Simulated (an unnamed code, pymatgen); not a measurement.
# ZnCd, a series: Cu in place of Zn

```cif
data_sample
_cell_length_a 3.39631
_cell_length_b 3.39631
_cell_length_c 3.39631
_cell_angle_alpha 90.0000
_cell_angle_beta 90.0000
_cell_angle_gamma 90.0000
_space_group_name_H-M_alt 'Pm-3m'
_space_group_IT_number 221
loop_
_space_group_symop_operation_xyz
  'x,y,z'
  '-x,-y,-z'
  '-y,x,z'
  'y,-x,-z'
  '-x,-y,z'
  'x,y,-z'
  'y,-x,z'
  '-y,x,-z'
  'x,-y,-z'
  '-x,y,z'
  '-y,-x,-z'
  'y,x,z'
  '-x,y,-z'
  'x,-y,z'
  'y,x,-z'
  '-y,-x,z'
  'z,x,y'
  '-z,-x,-y'
  'z,-y,x'
  '-z,y,-x'
  'z,-x,-y'
  '-z,x,y'
  'z,y,-x'
  '-z,-y,x'
  '-z,x,-y'
  'z,-x,y'
  '-z,-y,-x'
  'z,y,x'
  '-z,-x,y'
  'z,x,-y'
  '-z,y,x'
  'z,-y,-x'
  'y,z,x'
  '-y,-z,-x'
  'x,z,-y'
  '-x,-z,y'
  '-y,z,-x'
  'y,-z,x'
  '-x,z,y'
  'x,-z,-y'
  '-y,-z,x'
  'y,z,-x'
  '-x,-z,-y'
  'x,z,y'
  'y,-z,-x'
  '-y,z,x'
  'x,-z,y'
  '-x,z,-y'
loop_
_atom_site_label
_atom_site_type_symbol
_atom_site_fract_x
_atom_site_fract_y
_atom_site_fract_z
_atom_site_occupancy
  Cd1 Cd 0.500000 0.500000 0.500000 1
  Zn1 Zn 0.000000 0.000000 0.000000 1
```

The structure is made up (other elements in a known structure type) and was relaxed with DFT (PBE) in that symmetry; it need not be stable.

The pattern is calculated, not measured: kinematic powder X-ray diffraction, neutral independent atoms without anomalous dispersion, Lorentz-polarisation factor of an unpolarised beam without monochromator (pymatgen; no thermal factor).

Radiation: Mo Kα (mean) X-rays, λ = 0.71073 Å; lines of intensity 2 or more. Sites are counted in the order of the table. The series: Cu in place of Zn, at the fixed cell. At x = 0.5 the mixed sites hold 0.5 Zn, 0.5 Cu (multiplicity 1), and the other members scale with x.

Line positions don't change along the series; relative intensities do. Lines of equal d are named together, the strongest family first.

| 2θ (°) | hkl | x = 0 | 0.2 | 0.5 |
| --- | --- | --- | --- | --- |
| 12.01 | 100 | 6.6 | 6.7 | 7.0 |
| 17.02 | 110 | 100.0 | 100.0 | 100.0 |
| 20.88 | 111 | 2.0 | 2.1 | 2.2 |
| 24.16 | 200 | 18.3 | 18.3 | 18.3 |
| 27.06 | 210 | 2.8 | 2.9 | 3.1 |
| 29.70 | 211 | 38.2 | 38.1 | 38.0 |
| 34.43 | 220 | 11.7 | 11.7 | 11.6 |
| 38.64 | 310 | 15.6 | 15.6 | 15.5 |
| 42.50 | 222 | 3.7 | 3.7 | 3.7 |
| 46.10 | 321 | 16.4 | 16.3 | 16.2 |
| 52.71 | 411+330 | 7.4 | 7.3 | 7.3 |
| 55.80 | 420 | 4.0 | 3.9 | 3.9 |
| 58.78 | 332 | 3.2 | 3.2 | 3.2 |
| 61.67 | 422 | 2.7 | 2.7 | 2.7 |
| 64.49 | 431+510 | 7.0 | 7.0 | 6.9 |

Among lines that reach an intensity of 2 and stay in both lists, at x = 0.5 210 rises most in proportion (2.8 to 3.1). Each list is scaled to its own strongest line, so a change of that line moves all others; ratios of lines are what counts. These lines move by under 10 %, so this radiation hardly sees the change.

The contrast between Zn and Cu is 1 electrons for X-rays and 2.04 fm for neutrons (5.68 and 7.718 fm).

Wall times in the study that this comes from, which may hold more runs than are used here (ZnCd), all on 4 threads of Arm Neoverse V2, shared host:

| program | run | level | atoms | k-mesh | cutoff | runs | wall time |
| --- | --- | --- | --- | --- | --- | --- | --- |
| pymatgen | X-ray powder pattern | – | – | – | – | 3 | 1.1 s each |
| unnamed code | cell relaxation | PBE | 2 | 8×8×8 | 420 eV | 1 | 1.7 s |

[Logs are printed without paths, hosts, clocks, repeated set-up lines and the standing remarks that a program may print on its own settings, such as how far it seeks lower states.]

[A formula made up here can match a known compound.]
